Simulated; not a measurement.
Records of electronic-structure calculations.

```
! title: LiPPdO4: relaxing a made-up structure
! method: DFT, r2SCAN, plane-wave PAW, files of the set soft_1, scalar-relativistic, no spin, cell and ions relaxed at zero pressure; PAW set soft_1 (and 1 further level or step)
! program: unnamed code
! settings of one run: cutoff 500 eV, 8×8×8 k-mesh, Fermi-Dirac occupations, smearing width 0.05 eV, PAW set soft 1
! cost: 2 runs, 1.9 min in all on 4 threads of Intel Xeon Platinum 8375C at 2.90GHz (Ice Lake), shared host (the runs of this entry)
! notes: The runs have no spin, and magnetism wasn’t tested.
! space group, relaxed: I-4
! conventional cell: a = 5.374, b = 5.374, c = 5.473 Å; α = 90.0°, β = 90.0°, γ = 90.0°
! volume per atom: 11.29 Å³ (guess 12.52)
CELL_PARAMETERS angstrom
-2.68712 2.68712 2.73651
2.68712 -2.68712 2.73651
2.68712 2.68712 -2.73651
ATOMIC_POSITIONS crystal
Pd 0.00000 0.00000 0.00000
P 0.25000 0.75000 0.50000
O 0.91808 0.75062 0.49576
O 0.24938 0.74515 0.16747
O 0.25485 0.42232 0.50424
O 0.57768 0.08192 0.83253
Li 0.50000 0.50000 0.00000
```

[Logs are printed without paths, hosts, clocks, repeated set-up lines and the standing remarks that a program may print on its own settings, such as how far it seeks lower states.]

[Hosts, paths, dates, database ids (printed as entryN), source tags and the programs' standing remarks are cut or masked in the printed files.]
